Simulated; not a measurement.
# Stretching the Hf chain started as a zigzag

Does stretching change the magnetism or the channel count of the Hf chain started as a zigzag?

Method: DFT PBE, plane waves, PAW; relaxation of a chain's period, in the first sound run; inputs show where later runs differ.

## Step 1: Starting point

The cell holds 2 atoms: 2 Hf. Cell: a = 9.000 Å, b = 7.500 Å, c = 5.872 Å, α = 90.0°, β = 90.0°, γ = 90.0°. Vacuum lies along a and b. The structure's axis is c.

## Step 2: Relaxation of atoms and period

Band widths follow the bond lengths, so the chain is relaxed first. The atoms and the third cell vector are free; the box across stays fixed as vacuum. Moments are seeded so that a magnetic state can form if it lies lower. A Fermi-Dirac smearing is set since the result may be a metal. The pressure printed is a third of the stress's trace over the whole box, vacuum included; only the stress along the axis is relaxed.

Input file input.yaml:

```yaml
crystal:
  lattice:
    - [9.0, 0.0, 0.0]
    - [0.0, 7.5, 0.0]
    - [0.0, 0.0, 5.8716014925]
  atoms:
    - { symbol: Hf, position: [0.41327817, 0.5, 0.0], spin: 1.0 }
    - { symbol: Hf, position: [0.58672183, 0.5, 0.5], spin: 1.0 }
magnetization:
  spin_polarized: true
kpoints:
  mp_grid: { grid: [1, 1, 14] }
scf:
  occupations: { method: fermi_dirac, width: 0.05 }
hamiltonian:
  xc: pbe
relax:
  cell: { fix: [a, b, alpha, beta, gamma] }
  max_steps: 60
```

Started as:

```
$ dft run input.yaml --threads 4 --pin off --max-ram 8192MiB --backend cpu --events-out ev --progress --plain --runs-dir out
```

Numbers of over 12 decimals in the logs are rounded to 6 here.

Log:

```text
Engine: dft, aarch64-unknown-linux-gnu
Pseudopotentials: kind: paw
Pseudopotential: Hf, paw, valence charge 26, recommended cutoff 420 eV (normal), Hf.paw
Functional definition: PBE
  parameter kappa = 0.804
  parameter beta = 0.066725
  exchange = pbe_x(kappa = kappa, mu = beta*pi^2/3)
  correlation = pbe_c(beta = beta)
Crystal: 2 atoms, lattice volume = 396.333 Å³
Basis set: ecut = 420 eV, 7713 PW (Γ), exchange–correlation on 128×108×80 points (8 copies of the dense FFT grid, shifted against one another)
Bands: 33, of which v1, the nominal top of the filled ones, is band 26 counted from 1 (25 counted from 0)
Symmetry: 8 space group operations
Space group: Pmma (ITA 51), of the structure as read, at distance tolerance 7.3e-5 Å
Magnetic group: BNS 51.289 (UNI 387), of the structure as read, at distance tolerance 7.3e-5 Å
k-points: 8 of 14
Non-local potential: Hf, projectors of the file, l = 0: 3, l = 1: 2, l = 2: 2, l = 3: 3
PAW form: soft (Blöchl's): semilocal exchange-correlation on the pseudo side does not see the compensation charge
PAW one-centre angular grid: Hf, 590 points (default); XC on 64 Gauss nodes
Initial density: superposition of atomic densities (neutral atoms: chi_scale 0, normalization atom)
Starting moments: Σ|m| = 2 μB on 2 of 2 sites
Initial wavefunctions: pseudopotential atomic-orbital guess
Functional: x = pbe(κ = 0.804, μ = 0.219515), c = pbe(β = 0.066725)
SCF iter   1: F=—  HF=-31433.239152 eV  |F-HF|=—  |Δ(HF+E_count)|=         —  Δρ=9.51e-3 (↑9.51e-3 ↓7.43e-3)  dr2=2.46e0  dr2_m=4.17e-2  M=2.823 μB ∫|m|=2.823 μB  β_m=0.30  ethr=3.10e-3  ⟨swp⟩=6.1  Hψ=1975  notcnv=0
Mixer restart at iter 1: flushing history
preconditioner: auto → LDOS  [metal: Δε(μ)=0.020 eV  Ē_g=11.298 eV  σ=0.050 eV  W_gap=0.10  n_scr=42 (ndim 8)  ℏωp=11.2 eV  f_vac=0.655  D(μ)=10.61/eV (n_scr^D=70)]
spin=Collinear: LDOS preconditioning applied to the charge; magnetization (m = ρ↑ − ρ↓) channel mixes plain (no charge-response kernel on spin).
SCF iter   2: F=—  HF=-31432.984485 eV  |F-HF|=—  |Δ(HF+E_count)|=   2.55e-1  Δρ=6.84e-3 (↑6.84e-3 ↓5.15e-3)  dr2=1.05e0  dr2_m=3.66e-2  M=3.142 μB ∫|m|=3.142 μB  β_m=0.56  ethr=3.10e-3  ⟨swp⟩=2.1  Hψ=732  notcnv=0
SCF iter   3: F=—  HF=-31432.933213 eV  |F-HF|=—  |Δ(HF+E_count)|=   5.13e-2  Δρ=3.15e-3 (↑3.15e-3 ↓2.80e-3)  dr2=5.58e-2  dr2_m=2.01e-2  M=3.864 μB ∫|m|=3.864 μB  β_m=0.70  ethr=2.03e-3  ⟨swp⟩=2.4  Hψ=716  notcnv=0
SCF iter   4: F=—  HF=-31433.112491 eV  |F-HF|=—  |Δ(HF+E_count)|=         —  Δρ=2.93e-3 (↑2.93e-3 ↓2.36e-3)  dr2=3.02e-2  dr2_m=2.08e-2  M=4.457 μB ∫|m|=4.457 μB  β_m=0.70  ethr=1.07e-4  ⟨swp⟩=2.3  Hψ=1005  notcnv=0
SCF iter   5: F=—  HF=-31433.131878 eV  |F-HF|=—  |Δ(HF+E_count)|=   1.94e-2  Δρ=9.23e-4 (↑9.23e-4 ↓5.61e-4)  dr2=5.27e-3  dr2_m=1.18e-3  M=4.553 μB ∫|m|=4.553 μB  β_m=0.75  ethr=5.81e-5  ⟨swp⟩=3.0  Hψ=1083  notcnv=0
SCF iter   6: F=—  HF=-31433.137767 eV  |F-HF|=—  |Δ(HF+E_count)|=   5.89e-3  Δρ=4.03e-4 (↑4.03e-4 ↓3.13e-4)  dr2=2.34e-3  dr2_m=2.55e-4  M=4.619 μB ∫|m|=4.619 μB  β_m=0.75  ethr=1.01e-5  ⟨swp⟩=2.0  Hψ=1080  notcnv=0
SCF iter   7: F=—  HF=-31433.139163 eV  |F-HF|=—  |Δ(HF+E_count)|=   1.40e-3  Δρ=2.64e-4 (↑2.64e-4 ↓1.84e-4)  dr2=2.97e-4  dr2_m=1.05e-4  M=4.642 μB ∫|m|=4.642 μB  β_m=0.74  ethr=4.50e-6  ⟨swp⟩=2.0  Hψ=1008  notcnv=0
SCF iter   8: F=—  HF=-31433.139780 eV  |F-HF|=—  |Δ(HF+E_count)|=   6.17e-4  Δρ=1.31e-4 (↑1.31e-4 ↓7.68e-5)  dr2=5.75e-5  dr2_m=3.34e-5  M=4.656 μB ∫|m|=4.656 μB  β_m=0.84  ethr=5.71e-7  ⟨swp⟩=2.1  Hψ=978  notcnv=0
SCF iter   9: F=—  HF=-31433.140031 eV  |F-HF|=—  |Δ(HF+E_count)|=   2.51e-4  Δρ=5.23e-5 (↑5.23e-5 ↓4.38e-5)  dr2=1.20e-5  dr2_m=6.76e-6  M=4.664 μB ∫|m|=4.664 μB  β_m=0.92  ethr=1.11e-7  ⟨swp⟩=2.5  Hψ=981  notcnv=0
SCF iter  10: F=—  HF=-31433.140098 eV  |F-HF|=—  |Δ(HF+E_count)|=   6.65e-5  Δρ=2.10e-5 (↑2.10e-5 ↓1.21e-5)  dr2=3.36e-6  dr2_m=6.63e-7  M=4.668 μB ∫|m|=4.668 μB  β_m=0.96  ethr=2.31e-8  ⟨swp⟩=3.0  Hψ=1021  notcnv=0
SCF iter  11: F=—  HF=-31433.140103 eV  |F-HF|=—  |Δ(HF+E_count)|=   5.13e-6  Δρ=5.09e-6 (↑5.09e-6 ↓4.36e-6)  dr2=2.28e-7  dr2_m=3.80e-8  M=4.669 μB ∫|m|=4.669 μB  β_m=0.96  ethr=6.47e-9  ⟨swp⟩=2.5  Hψ=989  notcnv=0
SCF iter  12: F=—  HF=-31433.140103 eV  |F-HF|=—  |Δ(HF+E_count)|=   3.45e-7  Δρ=2.05e-6 (↑2.05e-6 ↓1.33e-6)  dr2=2.06e-8  dr2_m=7.68e-9  M=4.669 μB ∫|m|=4.669 μB  β_m=0.98  ethr=4.38e-10  ⟨swp⟩=2.1  Hψ=961  notcnv=0
SCF iter  13: F=-31433.140103 eV  HF=-31433.140103 eV  |F-HF|=3.08e-9  |Δ(HF+E_count)|=   4.60e-8  Δρ=1.19e-6 (↑1.19e-6 ↓4.65e-7)  dr2=5.29e-9  dr2_m=1.87e-9  M=4.669 μB ∫|m|=4.669 μB  ethr=3.97e-11  ⟨swp⟩=2.0  Hψ=1691  notcnv=0
SCF 1 converged in 13 iterations: F = -31433.140103 eV  dr2 = 5.29e-9
  greatest PAW one-centre occupation: 0.999 electrons in one spin orbital (limit 2), on the Hf atom at site 1 (counted from 0), in its partial waves of l = 0
relax step   1: F+E_penalty+E_count = -31433.14010336 eV  Δ(F+E_penalty+E_count) = +0.000e0 eV  max|allowed force component| = 9.359e-1 eV/Å  Δτ_max = 0.0000 Å  P = -1.329 GPa  Ω = 396.333 Å³  fix = [a, b, alpha, beta, gamma]  reactions: a -0.610, b -0.238 GPa  (13 SCF iters, dr2 threshold 1.00e-7 eV, accepted)
Crystal: 2 atoms, lattice volume = 377.071 Å³
Basis set: ecut = 420 eV, 7385 PW (Γ), exchange–correlation on 128×108×80 points (8 copies of the dense FFT grid, shifted against one another)
Initial density: handed on by an earlier stage of this run
Starting moments: Σ|m| = 2 μB on 2 of 2 sites; this step starts from the density that it was given
Initial wavefunctions: those handed on with the density
iter 1 solved again at ethr=1.61e-4 eV; its pass at ethr=3.10e-3 eV (dr2=8.40e-2 eV) is discarded
SCF iter   1: F=—  HF=-31433.582238 eV  |F-HF|=—  |Δ(HF+E_count)|=         —  Δρ=5.94e-3 (↑5.94e-3 ↓5.63e-3)  dr2=8.54e-2  dr2_m=1.02e-1  M=4.587 μB ∫|m|=4.587 μB  β_m=0.30  ethr=1.61e-4  ⟨swp⟩=2.0  Hψ=3229  notcnv=0
preconditioner: auto → LDOS  [metal: Δε(μ)=0.018 eV  Ē_g=11.560 eV  σ=0.050 eV  W_gap=0.09  n_scr=42 (ndim 8)  ℏωp=11.5 eV  f_vac=0.668  D(μ)=7.17/eV (n_scr^D=42)]
spin=Collinear: LDOS preconditioning applied to the charge; magnetization (m = ρ↑ − ρ↓) channel mixes plain (no charge-response kernel on spin).
SCF iter   2: F=—  HF=-31433.604680 eV  |F-HF|=—  |Δ(HF+E_count)|=   2.24e-2  Δρ=4.33e-3 (↑4.33e-3 ↓3.92e-3)  dr2=3.20e-2  dr2_m=5.37e-2  M=4.674 μB ∫|m|=4.674 μB  β_m=0.61  ethr=1.61e-4  ⟨swp⟩=2.1  Hψ=653  notcnv=0
[...]
relax step  12: F+E_penalty+E_count = -31436.90143436 eV  Δ(F+E_penalty+E_count) = +2.202e-1 eV  max|allowed force component| = 2.420e0 eV/Å  Δτ_max = 0.0651 Å  P = +3.393 GPa  Ω = 183.445 Å³  energy of the carried Pulay correction = +8.743e-3 eV  fix = [a, b, alpha, beta, gamma]  (14 SCF iters, dr2 threshold 2.00e-7 eV, rejected (line search))
relax step  13: F+E_penalty+E_count = -31437.18507346 eV  Δ(F+E_penalty+E_count) = -6.345e-2 eV  max|allowed force component| = 2.608e-1 eV/Å  Δτ_max = 0.0092 Å  P = +0.116 GPa  Ω = 192.936 Å³  energy of the carried Pulay correction = +8.223e-3 eV  fix = [a, b, alpha, beta, gamma]  reactions: a +0.520, b -0.159 GPa  (14 SCF iters, accepted)
relax step  14: F+E_penalty+E_count = -31437.18796786 eV  Δ(F+E_penalty+E_count) = -2.894e-3 eV  max|allowed force component| = 5.082e-2 eV/Å  Δτ_max = 0.0097 Å  P = +0.225 GPa  Ω = 193.476 Å³  energy of the carried Pulay correction = +8.194e-3 eV  fix = [a, b, alpha, beta, gamma]  reactions: a +0.897, b -0.159 GPa  (10 SCF iters, dr2 threshold 2.00e-7 eV, accepted)
relax step  15: F+E_penalty+E_count = -31437.18808187 eV  Δ(F+E_penalty+E_count) = -1.140e-4 eV  max|allowed force component| = 1.562e-2 eV/Å  Δτ_max = 0.0023 Å  P = +0.297 GPa  Ω = 193.265 Å³  energy of the carried Pulay correction = +8.206e-3 eV  fix = [a, b, alpha, beta, gamma]  reactions: a +1.016, b -0.161 GPa  (7 SCF iters, dr2 threshold 1.61e-7 eV, accepted)
relax step  16: F+E_penalty+E_count = -31437.18809303 eV  Δ(F+E_penalty+E_count) = -1.116e-5 eV  max|allowed force component| = 1.067e-3 eV/Å  Δτ_max = 0.0004 Å  P = +0.275 GPa  Ω = 193.367 Å³  energy of the carried Pulay correction = +8.200e-3 eV  fix = [a, b, alpha, beta, gamma]  reactions: a +0.990, b -0.160 GPa  (6 SCF iters, dr2 threshold 1.52e-8 eV, accepted)
Basis set: ecut = 420 eV, 3779 PW (Γ), exchange–correlation on 128×108×40 points (8 copies of the dense FFT grid, shifted against one another)
Initial wavefunctions: pseudopotential atomic-orbital guess (no wavefunctions were taken with the density)
iter 1 solved again at ethr=4.18e-8 eV; its pass at ethr=3.10e-3 eV (dr2=2.18e-5 eV) is discarded
SCF iter   1: F=—  HF=-31437.186135 eV  |F-HF|=—  |Δ(HF+E_count)|=         —  Δρ=4.17e-5 (↑4.17e-5 ↓4.16e-5)  dr2=1.98e-6  dr2_m=4.58e-12  M=-0.000 μB ∫|m|=0.000 μB  β_m=0.65  ethr=4.18e-8  ⟨swp⟩=4.1  Hψ=3476  notcnv=0
preconditioner: auto → Resta (q_TF=auto, 2.192 Å⁻¹)  ε∞=3.0  [insulator: Δε(μ)=0.233 eV  Ē_g=11.375 eV  σ=0.050 eV  W_gap=0.65  n_scr=26 (ndim 8)  ℏωp=16.0 eV  f_vac=0.617  D(μ)=2.57/eV (n_scr^D=10)  ε∞_Penn≈3.0  vacuum switching on, ρ_ref=9.4e-3 e/Å³]
spin=Collinear: Resta preconditioning applied to the charge; magnetization (m = ρ↑ − ρ↓) channel mixes plain (no charge-response kernel on spin).
SCF iter   2: F=—  HF=-31437.186128 eV  |F-HF|=—  |Δ(HF+E_count)|=   7.32e-6  Δρ=3.38e-5 (↑3.38e-5 ↓3.38e-5)  dr2=6.05e-6  dr2_m=2.04e-12  M=-0.000 μB ∫|m|=0.000 μB  β_m=0.37  ethr=3.81e-9  ⟨swp⟩=3.1  Hψ=1173  notcnv=0
SCF iter   3: F=—  HF=-31437.186123 eV  |F-HF|=—  |Δ(HF+E_count)|=   5.40e-6  Δρ=1.81e-5 (↑1.81e-5 ↓1.80e-5)  dr2=8.00e-7  dr2_m=1.91e-12  M=-0.000 μB ∫|m|=0.000 μB  β_m=0.56  ethr=3.81e-9  ⟨swp⟩=2.4  Hψ=954  notcnv=0
SCF iter   4: F=—  HF=-31437.186123 eV  |F-HF|=—  |Δ(HF+E_count)|=   8.83e-7  Δρ=2.56e-6 (↑2.56e-6 ↓2.55e-6)  dr2=1.52e-8  dr2_m=9.76e-13  M=-0.000 μB ∫|m|=0.000 μB  β_m=0.59  ethr=1.54e-9  ⟨swp⟩=2.0  Hψ=910  notcnv=0
SCF iter   5: F=—  HF=-31437.186123 eV  |F-HF|=—  |Δ(HF+E_count)|=   3.14e-8  Δρ=9.01e-7 (↑9.01e-7 ↓8.98e-7)  dr2=3.16e-9  dr2_m=7.36e-13  M=-0.000 μB ∫|m|=0.000 μB  β_m=0.79  ethr=2.92e-11  ⟨swp⟩=2.0  Hψ=948  notcnv=0
SCF iter   6: F=—  HF=-31437.186123 eV  |F-HF|=—  |Δ(HF+E_count)|=   1.11e-8  Δρ=1.93e-7 (↑1.93e-7 ↓1.91e-7)  dr2=2.20e-10  dr2_m=3.67e-13  M=-0.000 μB ∫|m|=0.000 μB  β_m=0.88  ethr=6.08e-12  ⟨swp⟩=2.0  Hψ=951  notcnv=0
SCF iter   7: F=—  HF=-31437.186123 eV  |F-HF|=—  |Δ(HF+E_count)|=  5.53e-10  Δρ=3.30e-8 (↑3.19e-8 ↓3.30e-8)  dr2=1.91e-11  dr2_m=2.03e-13  M=-0.000 μB ∫|m|=0.000 μB  β_m=0.94  ethr=1.00e-12  ⟨swp⟩=2.2  Hψ=608  notcnv=0
SCF iter   8: F=-31437.186123 eV  HF=-31437.186123 eV  |F-HF|=3.64e-12  |Δ(HF+E_count)|=  7.28e-12  Δρ=1.14e-8 (↑1.14e-8 ↓9.32e-9)  dr2=6.83e-13  dr2_m=9.91e-14  M=-0.000 μB ∫|m|=0.000 μB  ethr=1.00e-12  ⟨swp⟩=4.8  Hψ=2437  notcnv=0
the starting moments were not kept: the SCF closed with an absolute magnetisation of 5.2e-6 μB, where they sum to 2 μB in size (2 sites). That is at most 0.1 of that sum. Measured as dr2_m measures the in/out step, that magnetisation stands 1.2e-12 eV from none, at or under the dr2_threshold of 2.0e-11 eV: it is no larger than a step whose dr2_m would equal this threshold.
SCF 17 converged in 8 iterations: F = -31437.186123 eV  dr2 = 6.83e-13
relax step  17: F+E_penalty+E_count = -31437.18612349 eV  Δ(F+E_penalty+E_count) = +1.970e-3 eV  max|allowed force component| = 4.313e-3 eV/Å  Δτ_max = 0.0000 Å  P = +0.274 GPa  Ω = 193.367 Å³  fix = [a, b, alpha, beta, gamma]  reactions: a +0.994, b -0.165 GPa  stress off target by 7.39e-3 GPa on what of the cell is left free  SCF on the basis re-selected at this cell (its energy is not comparable with the rows above)  (8 SCF iters)
basis re-selected at this cell: Δ(F+E_penalty+E_count) = +1.970e-3 eV, ΔP = -0.001 GPa vs the last step (what re-selecting the basis moved, of the pressure what is left beyond the Pulay correction that the steps carried, after the strain that the cell walked since its last selection, with what the two solves' SCF thresholds leave and, on support functions, any second-order correction that the steps lacked; it is no measure of the basis error at this ecutwfc). The dense FFT grid was sized anew with the basis: this SCF ran on 64×54×20 points, the steps before it on 64×54×40, so part of this shift can come from that change (see relax.cell in the input reference). [rest of the remark cut]
SCF converged after 8 iterations
Magnetization: -0.0000 μB (26.0000 up, 26.0000 down)
Absolute magnetization: 0.0000 μB (∫|ρ↑−ρ↓|, with the PAW one-centre terms)
Spin contamination: 0.0000 ħ² per cell (⟨S²⟩ above its minimum at these occupations)
Per-site moments (μB) at R_I (Å): [(-5.519402390197276e-7, 1.112937), (-5.519402391317696e-7, 1.112937)]
Free energy (F): -31437.186123 eV
Harris-Foulkes:  -31437.186123 eV  (|F-HF|=3.64e-12)
Internal energy: -31437.163957 eV  (E = F + TS)
E sigma→0 (E₀):  -31437.175040 eV
Entropy (-TS):   -0.022167 eV (-11.083 meV/atom)
Fermi energy:    2.008774 eV
--- Per-component energies (eV) ---
  E_band       = -849.977208
  E_kinetic    = 854.247308
  E_local      = -25195.995995  (includes V_loc(G=0)·N_el)
  E_nonlocal   = -2488.310643
  E_hartree    = 11834.611619
  E_xc         = -598.570220
  E_vxc        = -529.909665  (∫ρ·V_xc dr)
  E_paw        = -13856.626951  (= ΣΔE_a)
  E_vpaw       = 2840.768658  (= ΣTr[D̂ρ^β])
  E_aug_tail   = -0.000003  (compensation charges beyond the density's cutoff)
  E_ewald      = -1986.519073
  E_smearing   = -0.022167  (= −TS)
  E_closure    = -0.000000  (closes the sum)
  Σ components = -31437.186123   (vs F -31437.186123, Δ=0.00e0)
--- Forces (eV/Å), atoms counted from 1 ---
  atom   1  Hf    -0.00431298     0.00000000     0.00000000
  atom   2  Hf     0.00431298     0.00000000     0.00000000
  max |Σ_I F_I| component: 8.67e-19 eV/Å
--- Stress (GPa, compression-positive) ---
        0.993748       0.000000       0.000000
        0.000000      -0.164837       0.000000
        0.000000       0.000000      -0.007387
  P = ⅓ Tr σ = 0.2738 GPa (2.738 kbar)
--- Relaxed structure (16 steps of the walk, 15 accepted, 1 SCFs on fresh bases) ---
  F+E_penalty+E_count = -31437.18612349 eV   max|allowed force component| = 4.313e-3 eV/Å   (the final SCF, on the basis selected at the relaxed cell)
  cell:  # Å, volume = 193.3666 Å³
    - [9.0, 0.0, 0.0]
    - [0.0, 7.5, 0.0]
    - [0.0, 0.0, 2.864690]
  atoms:
    - { symbol: Hf, position: [0.372976, 0.5, 0.0] }
    - { symbol: Hf, position: [0.627024, 0.5, 0.5] }
```

Elapsed: 1.8 min, on 4 threads of Arm Neoverse V1, shared host; peak memory 0.78 GiB; 6.9 min of CPU time.

Relaxation path:

| step | energy less that of the first step (eV) | largest force component (eV/Å) | pressure (GPa) | volume (Å³) |
| --- | --- | --- | --- | --- |
| 1 | 0.0000 | 0.9359 | -1.33 | 396.33 |
| 2 | -0.5057 | 0.3758 | -0.98 | 377.07 |
| 3 | -0.7591 | 0.3684 | -1.01 | 357.25 |
| 4 | -1.0586 | 0.0444 | -0.80 | 337.95 |
| 5 | -1.3412 | 0.1250 | -0.75 | 318.44 |
| 6 | -1.6119 | 0.1411 | -0.68 | 299.27 |
| 7 | -1.8867 | 0.2614 | -0.66 | 279.97 |
| 8 | -2.3397 | 0.2796 | -1.25 | 260.89 |
| 9 | -2.9941 | 0.2411 | -1.77 | 241.56 |
| 10 | -3.6016 | 0.5291 | -0.84 | 222.24 |
| 11 | -3.9815 | 0.3821 | -0.58 | 202.43 |
| 12 | -3.7613 | 2.4195 | 3.39 | 183.45 |
| 13 | -4.0450 | 0.2608 | 0.12 | 192.94 |
| 14 | -4.0479 | 0.0508 | 0.22 | 193.48 |
| 15 | -4.0480 | 0.0156 | 0.30 | 193.27 |
| 16 | -4.0480 | 0.0011 | 0.28 | 193.37 |
| 17* | -4.0460 | 0.0043 | 0.27 | 193.37 |

Relaxation steps marked * repeat the geometry before them on a plane-wave basis chosen anew for their cell, so energy and pressure can jump there. Relaxation step 12 was tried and not accepted.

Forces are held to the 8 operations that the run works with; a distortion that breaks them can't arise in this run.

| cell as run | before | after | change |
| --- | --- | --- | --- |
| c (Å) | 5.872 | 2.865 | -51.2 % |

The atoms that moved most (Å, along periodic axes as changes of fractional coordinates times the final cell, across vacuum about the mean position):

| atom | dx | dy | dz | length |
| --- | --- | --- | --- | --- |
| Hf1 | -0.363 | 0.000 | 0.000 | 0.363 |
| Hf2 | 0.363 | 0.000 | 0.000 | 0.363 |

Final coordinates:

```xyz
2
Lattice="9.0000 0.0000 0.0000 0.0000 7.5000 0.0000 0.0000 0.0000 2.8647" Properties=species:S:1:pos:R:3
Hf    3.3568    3.7500    0.0000
Hf    5.6432    3.7500    1.4323
```

Numbers from this step:

| Quantity | Value |
| --- | --- |
| energy at zero smearing | -31437.1750 eV |
| cell length along the wire | 2.865 Å |

The cell's length comes to 2.865 Å with no moment. That is -51 % against the start, more than a small adjustment.

[end of part 1 of 4]

[Logs are printed without paths, hosts, clocks, repeated set-up lines and the standing remarks that a program may print on its own settings, such as how far it seeks lower states.]

[Hosts, paths, dates, database ids (printed as entryN), source tags and the programs' standing remarks are cut or masked in the printed files.]
